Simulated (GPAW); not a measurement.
## Optical response of CdF2

Aim: the dielectric function of CdF2, and the optical constants that follow from it.

Method: DFT, PBE, plane-wave PAW (GPAW data sets), scalar-relativistic, RPA, optical limit, in GPAW 26.7.0.

### 1. Starting point

It takes space group Fm-3m (No. 225, cubic). The conventional cell has a = 5.388 Å, b = 5.388 Å, c = 5.388 Å, α = 90.00°, β = 90.00°, γ = 90.00°. Cd has 8 F at 2.33 Å nearest. Nearest to F lie 4 Cd at 2.33 Å. Farther neighbours and most contacts between anions are not listed.

Coordinates:

```cif
data_structure
_symmetry_space_group_name_H-M 'P 1'
_symmetry_Int_Tables_number 1
_cell_length_a 3.8099
_cell_length_b 3.8099
_cell_length_c 3.8099
_cell_angle_alpha 60.000
_cell_angle_beta 60.000
_cell_angle_gamma 60.000
_cell_volume 39.10
loop_
_atom_site_label
_atom_site_type_symbol
_atom_site_fract_x
_atom_site_fract_y
_atom_site_fract_z
_atom_site_occupancy
Cd1 Cd 0.00000 0.00000 0.00000 1
F2 F 0.75000 0.75000 0.75000 1
F3 F 0.25000 0.25000 0.25000 1
```

### 2. Ground state

The self-consistent density comes first; it also tells whether there is a gap, which decides the occupations and the need for a Drude term.

This step: DFT, PBE, plane-wave PAW (GPAW data sets), scalar-relativistic, ground state (GPAW 26.7.0).

Input file gs.py:

```python
from ase import Atoms
from ase.dft.bandgap import bandgap
from gpaw import GPAW, PW, FermiDirac

atoms = Atoms(['Cd', 'F', 'F'],
              cell=[[0.000000000000, 2.694000000000, 2.694000000000],
                    [2.694000000000, 0.000000000000, 2.694000000000],
                    [2.694000000000, 2.694000000000, 0.000000000000]],
              scaled_positions=[[0.000000000000, 0.000000000000, 0.000000000000],
                                [0.750000000000, 0.750000000000, 0.750000000000],
                                [0.250000000000, 0.250000000000, 0.250000000000]],
              pbc=[True, True, True])
atoms.calc = GPAW(mode=PW(500), xc='PBE', kpts={'size': (7, 7, 7), 'gamma': True},
                  occupations=FermiDirac(0.05), maxiter=150, txt='gs.txt')
print('energy (eV)', atoms.get_potential_energy())
print('Fermi level (eV)', atoms.calc.get_fermi_level())
print('valence electrons', atoms.calc.get_number_of_electrons())
print('gap (eV)', bandgap(atoms.calc, output=None)[0])
print('direct gap (eV)', bandgap(atoms.calc, direct=True, output=None)[0])
atoms.calc.write('gs.gpw')
```

Run with:

```console
OMP_NUM_THREADS=1 python gs.py
```

Numbers of over 12 decimals in the logs are rounded to 6 here.

The program printed:

```text
__  _  _
 | _ |_)|_||  |
 |__||  | ||/\| - 26.7.0

Versions:
  Python: 3.12.14
  ASE:    3.29.0
  Numpy:  2.5.5
  Scipy:  1.18.1
  Libxc:  7.0.0

Input parameters:
  mode=PW(ecut=500.0),
  kpts=MonkhorstPack(size=(7, 7, 7), gamma=True),
  maxiter=150,
  occupations=Occupations(name='fermi-dirac', width=0.05, fixmagmom=False),
  xc=XC(name='PBE')

Diagonalizing LCAO Hamiltonian
Converting LCAO to pw mode

                    F

           F

       Cd

Atoms  # Å, Bohr magnetons
|   | symbol |        x |        y |        z |    initial magnetic moments |
| 0 |     Cd | 0.000000 | 0.000000 | 0.000000 | ( 0.0000,  0.0000,  0.0000) |
| 1 |      F | 4.041000 | 4.041000 | 4.041000 | ( 0.0000,  0.0000,  0.0000) |
| 2 |      F | 1.347000 | 1.347000 | 1.347000 | ( 0.0000,  0.0000,  0.0000) |

Unit cell  # Å
| periodic |        x |        y |        z |  lengths |    angles |
|      yes | 0.000000 | 2.694000 | 2.694000 | 3.809891 | 60.000000 |
|      yes | 2.694000 | 0.000000 | 2.694000 | 3.809891 | 60.000000 |
|      yes | 2.694000 | 2.694000 | 0.000000 | 3.809891 | 60.000000 |

Number of symmetries: 48
Symmetry operations  # r_c * U_cc + t_c -> r_c
|    | kind |            matrix            |
|  0 |  σ   |  1, 0, 0,  1, 0,-1,  1,-1, 0 |
|  1 |  C2  |  1, 0, 0,  1,-1, 0,  1, 0,-1 |
|  2 |  E   |  1, 0, 0,  0, 1, 0,  0, 0, 1 |
|  3 |  σ   |  1, 0, 0,  0, 0, 1,  0, 1, 0 |
|  4 |  C4  |  1, 0,-1,  1, 0, 0,  1,-1, 0 |
|  5 |  S6  |  1, 0,-1,  1,-1, 0,  1, 0, 0 |
|  6 |  σ   |  1, 0,-1,  0, 1,-1,  0, 0,-1 |
|  7 |  C3  |  1, 0,-1,  0, 0,-1,  0, 1,-1 |
|  8 |  S6  |  1,-1, 0,  1, 0, 0,  1, 0,-1 |
|  9 |  C4  |  1,-1, 0,  1, 0,-1,  1, 0, 0 |
| 10 |  C3  |  1,-1, 0,  0,-1, 1,  0,-1, 0 |
| 11 |  σ   |  1,-1, 0,  0,-1, 0,  0,-1, 1 |
| 12 |  σ   |  0, 1, 0,  1, 0, 0,  0, 0, 1 |
| 13 |  C4  |  0, 1, 0,  0, 1,-1, -1, 1, 0 |
| 14 |  C3  |  0, 1, 0,  0, 0, 1,  1, 0, 0 |
| 15 |  S6  |  0, 1, 0, -1, 1, 0,  0, 1,-1 |
| 16 |  C2  |  0, 1,-1,  1, 0,-1,  0, 0,-1 |
| 17 |  σ   |  0, 1,-1,  0, 1, 0, -1, 1, 0 |
| 18 |  S4  |  0, 1,-1,  0, 0,-1,  1, 0,-1 |
| 19 |  C4  |  0, 1,-1, -1, 1, 0,  0, 1, 0 |
| 20 |  C3  |  0, 0, 1,  1, 0, 0,  0, 1, 0 |
| 21 |  σ   |  0, 0, 1,  0, 1, 0,  1, 0, 0 |
| 22 |  S6  |  0, 0, 1,  0,-1, 1, -1, 0, 1 |
| 23 |  C4  |  0, 0, 1, -1, 0, 1,  0,-1, 1 |
| 24 |  S4  |  0, 0,-1,  1, 0,-1,  0, 1,-1 |
| 25 |  C3  |  0, 0,-1,  0, 1,-1,  1, 0,-1 |
| 26 |  C2  |  0, 0,-1,  0,-1, 0, -1, 0, 0 |
| 27 |  S6  |  0, 0,-1, -1, 0, 0,  0,-1, 0 |
| 28 |  S4  |  0,-1, 1,  1,-1, 0,  0,-1, 0 |
| 29 |  C4  |  0,-1, 1,  0, 0, 1, -1, 0, 1 |
| 30 |  C2  |  0,-1, 1,  0,-1, 0,  1,-1, 0 |
| 31 |  σ   |  0,-1, 1, -1, 0, 1,  0, 0, 1 |
| 32 |  C3  |  0,-1, 0,  1,-1, 0,  0,-1, 1 |
| 33 |  S6  |  0,-1, 0,  0, 0,-1, -1, 0, 0 |
| 34 |  S4  |  0,-1, 0,  0,-1, 1,  1,-1, 0 |
| 35 |  C2  |  0,-1, 0, -1, 0, 0,  0, 0,-1 |
| 36 |  C2  | -1, 1, 0,  0, 1, 0,  0, 1,-1 |
| 37 |  S6  | -1, 1, 0,  0, 1,-1,  0, 1, 0 |
| 38 |  S4  | -1, 1, 0, -1, 0, 1, -1, 0, 0 |
| 39 |  C3  | -1, 1, 0, -1, 0, 0, -1, 0, 1 |
| 40 |  S6  | -1, 0, 1,  0, 0, 1,  0,-1, 1 |
| 41 |  C2  | -1, 0, 1,  0,-1, 1,  0, 0, 1 |
| 42 |  C3  | -1, 0, 1, -1, 1, 0, -1, 0, 0 |
| 43 |  S4  | -1, 0, 1, -1, 0, 0, -1, 1, 0 |
| 44 |  C2  | -1, 0, 0,  0, 0,-1,  0,-1, 0 |
| 45 |  i   | -1, 0, 0,  0,-1, 0,  0, 0,-1 |
| 46 |  σ   | -1, 0, 0, -1, 1, 0, -1, 0, 1 |
| 47 |  C2  | -1, 0, 0, -1, 0, 1, -1, 1, 0 |

BZ-sampling:
  Number of BZ points: 343
  Number of IBZ points: 20

  Monkhorst-Pack size: [7, 7, 7]
  Monkhorst-Pack shift: [0, 0, 0]

K-points  # in reciprocal-cell coordinates
|     |                                coordinates |     weight |
|   0 | (  0.00000000,   0.00000000,   0.00000000) | 0.00291545 |
|   1 | (  0.14285714,   0.14285714,   0.00000000) | 0.01749271 |
|   2 | (  0.14285714,   0.14285714,   0.14285714) | 0.02332362 |
|   3 | (  0.28571429,   0.14285714,   0.14285714) | 0.03498542 |
|   4 | (  0.28571429,   0.28571429,   0.00000000) | 0.01749271 |
|   5 | (  0.28571429,   0.28571429,   0.14285714) | 0.06997085 |
|   6 | (  0.28571429,   0.28571429,   0.28571429) | 0.02332362 |
|   7 | (  0.42857143,  -0.28571429,  -0.28571429) | 0.03498542 |
|   8 | (  0.42857143,   0.28571429,  -0.42857143) | 0.13994169 |
|   9 | (  0.42857143,   0.28571429,  -0.28571429) | 0.06997085 |
| ... |                                            |            |
|  19 | (  0.42857143,   0.42857143,   0.42857143) | 0.02332362 |

Plane wave coefficients: 999
Cutoff: 500.0 eV

Spin-components: 1 (collinear spins)
Bands:           17
Projectors:      16
Spin-degeneracy: 2
Datatype:        complex128

Parallelization:
  kpt:    1
  domain: 1
  band:   1

Density:
  Valence electrons: 26.0
  Components: 1
  Grid points: [20 20 20]
  Charge: 0.0  # |e|

Potential:
  Grid points: [20 20 20]

species:
  Cd:
    name:    Cadmium
    id:
    Z:       48.0
    valence: 12
    core:    36
    charge:  0.0  # [|e|]
    compensation charges:
      type: gauss
      rc: 0.38  # [Å]
      lmax: 2
    cutoffs:
      filter: 2.12  # [Å]
      core: 2.62  # [Å]
    projectors
    | kind |    occ | energy [eV] | rcut [Å] |
    |   5s |  2.000 |      -5.655 |    1.191 |
    |   5p |  0.000 |      -1.186 |    1.228 |
    |   4d | 10.000 |     -11.739 |    1.164 |
    |    s |        |      21.556 |    1.191 |
    |    p |        |      26.026 |    1.228 |
    |    d |        |      15.473 |    1.164 |

    Using partial waves for Cd as LCAO basis

  F:
    name:    Fluorine
    id:
    Z:       9.0
    valence: 7
    core:    2
    charge:  0.0  # [|e|]
    compensation charges:
      type: gauss
      rc: 0.20  # [Å]
      lmax: 2
    cutoffs:
      filter: 1.14  # [Å]
      core: 0.74  # [Å]
    projectors
    | kind |    occ | energy [eV] | rcut [Å] |
    |   2s |  2.000 |     -29.898 |    0.635 |
    |   2p |  5.000 |     -11.110 |    0.635 |
    |    s |        |      -2.687 |    0.635 |
    |    p |        |      16.102 |    0.635 |
    |    d |        |       0.000 |    0.635 |

    Using partial waves for F as LCAO basis

Reference energy: -157601.279907  # eV

eigensolver:
  PPCG
  Converge bands: occupied
  niter=2

density mixing:
  MSR1-Mixer
  Pratt-step length: 0.05
  Maximum mixing coefficient: 0.75
  Old densities: 10
  SVD Regularization: 0.005
  Good broyden scale: 1.0
  Trust region scale: 1.0
  Backstep threshold: 4.0
  History deletion threshold: 6.0
  Fourier metric: weight=20.0, sigma=0.015

occupation numbers:
  Fermi-Dirac:
    width: 0.0500  # eV

poisson solver:
  ecut: 4000.0  # eV

xc functional:
  name: PBE with 2 nearest neighbor stencil

convergence criteria:
- Maximum [total energy] change in last 3 cyles: 0.0005 eV / valence electron
- Maximum integral of absolute [dens]ity change: 0.0001 electrons / valence electron
- Maximum integral of absolute [eigenst]ate change: 4e-08 eV^2 / valence electron
maximum number of iterations: 150

SCF iterations
|iter     |      energy | eigst |  dens |
|iter:   1||  -12.325550 | -0.77 |       |
|iter:   2||  -11.924482 | -2.09 | -1.05 |
|iter:   3||  -10.776400 | -0.58 | -1.09 |
|iter:   4||  -10.763375 | -2.97 | -1.55 |
|iter:   5||  -10.761463 | -3.30 | -1.86 |
|iter:   6||  -10.761582c| -5.09 | -3.02 |
|iter:   7||  -10.761612c| -6.08 | -3.39 |
|iter:   8||  -10.761612c| -7.95c| -4.63c|

Converged in 8 steps
SCF loop duration: 3.740 s (0.468 s/step)
Energy contributions relative to reference atoms: (reference = -157601.279907)

Energy contributions:
  Kinetic:          37.286517
  Coulomb:         -33.076628
  Zero:              0.425094
  External:          0.000000
  Xc:              -15.396594
  Entropy:          -0.000000
  Spinorbit:         0.000000
  ----------------------------
  Free energy:     -10.761612
  Extrapolated:    -10.761612

dipole moment: (-17.348600, -17.348600, -17.348600)  # |e|*Ang

Fermi level: 2.886
Eigenvalues  # (at kpt = [0.000, 0.000, 0.000])
| band index |      eig [eV] | occ [0-2] |
|          0 |       -18.972 |     2.000 |
|        ... |               |           |
|          5 |        -2.457 |     2.000 |
|          6 |        -2.457 |     2.000 |
|          7 |         0.871 |     2.000 |
|          8 |         0.872 |     2.000 |
|          9 |         0.872 |     2.000 |
|         10 |         1.407 |     2.000 |
|         11 |         1.408 |     2.000 |
|         12 |         1.408 |     2.000 |
|         13 |         4.941 |     0.000 |
|         14 |        14.527 |     0.000 |
|         15 |        14.527 |     0.000 |
|         16 |        14.527 |     0.000 |

Gap: 3.127 eV
Transition (v -> c):
  (s=0, k=9, n=12, [0.43, 0.29, -0.29]) -> (s=0, k=0, n=13, [0.00, 0.00, 0.00])
Direct/indirect transitions are different
Direct gap: 3.533 eV
Transition at: (s=0, k=0, n=12, [0.00, 0.00, 0.00])

--- standard output ---
energy (eV) -10.761612
Fermi level (eV) 2.886481
valence electrons 26.0
gap (eV) 3.126815
direct gap (eV) 3.532927
```

The job ended after 5.2 s (1 thread of Arm Neoverse V2, shared host; peak memory 0.14 GiB).

Read-outs, printed or worked out from the files:

* energy: -10.76 eV
* Fermi energy: 2.886 eV
* gap on the k-mesh: 3.127 eV
* direct gap on the mesh: 3.533 eV
* electrons: 26

There is a gap, 3.13 eV on this mesh (points off the mesh can give less), so no carriers' term is needed.

### 3. Bands for the response

At the fixed density, many empty bands are solved on the mesh of the response, since the spectrum sums over them.

This step: DFT, PBE, plane-wave PAW (GPAW data sets), scalar-relativistic, bands at fixed density (GPAW 26.7.0).

Input file nscf.py:

```python
from ase.dft.bandgap import bandgap
from gpaw import GPAW, FermiDirac

calc = GPAW('gs.gpw').fixed_density(kpts={'size': (10, 10, 10), 'gamma': True}, nbands=40, convergence={'bands': 34},
                                    occupations=FermiDirac(0.001), txt='nscf.txt')
print('gap (eV)', bandgap(calc, output=None)[0])
print('direct gap (eV)', bandgap(calc, direct=True, output=None)[0])
print('top band over the Fermi level (eV)', min(calc.get_eigenvalues(kpt=k)[33] for k in range(len(calc.get_ibz_k_points()))) - calc.get_fermi_level())
calc.write('full.gpw', mode='all')
```

Run with:

```console
OMP_NUM_THREADS=1 python nscf.py
```

The program printed:

```text
Diagonalizing LCAO Hamiltonian
Converting LCAO to pw mode
convergence criteria:
- Maximum integral of absolute [eigenst]ate change: 4e-08 eV^2 / valence electron
maximum number of iterations: 150

SCF iterations
|iter     |      energy | eigst |  dens |
|iter:   1||             | +3.26 |       |
|iter:   2||             | +1.68 |       |
|iter:   3||             | +0.66 |       |
|iter:   4||             | -0.24 |       |
|iter:   5||             | -1.01 |       |
|iter:   6||             | -1.74 |       |
|iter:   7||             | -2.46 |       |
|iter:   8||             | -3.17 |       |
|iter:   9||             | -3.90 |       |
|iter:  10||             | -4.62 |       |
|iter:  11||             | -5.32 |       |
|iter:  12||             | -6.05 |       |
|iter:  13||             | -6.69 |       |
|iter:  14||             | -7.29 |       |
|iter:  15||             | -7.69c|       |
SCF steps: 15
  __  _  _
 | _ |_)|_||  |
 |__||  | ||/\| - 26.7.0

Versions:
  Python: 3.12.14
  ASE:    3.29.0
  Numpy:  2.5.5
  Scipy:  1.18.1
  Libxc:  7.0.0

Input parameters:
  mode=PW(ecut=500.0),
  convergence={'bands': 34},
  gpts=array([20, 20, 20]),
  kpts=MonkhorstPack(size=(10, 10, 10), gamma=True),
  maxiter=150,
  nbands=40,
  occupations=Occupations(name='fermi-dirac', width=0.001, fixmagmom=False),
  parallel={},
  xc=XC(name='PBE')

--- standard output ---
gap (eV) 3.078179
direct gap (eV) 3.532927
top band over the Fermi level (eV) 34.351329
```

Run time: 34 s. Hardware: 1 thread; peak memory 0.18 GiB.

Numbers from this step:

* gap on the k-mesh: 3.078 eV

(Part 1 of 2 ends here.)

[Machine, clock and banner lines and Python warnings are left out of the logs.]

[Logs are printed without paths, hosts, clocks, repeated set-up lines and the standing remarks that a program may print on its own settings, such as how far it seeks lower states.]

[Hosts, paths, dates, database ids (printed as entryN), source tags and the programs' standing remarks are cut or masked in the printed files.]
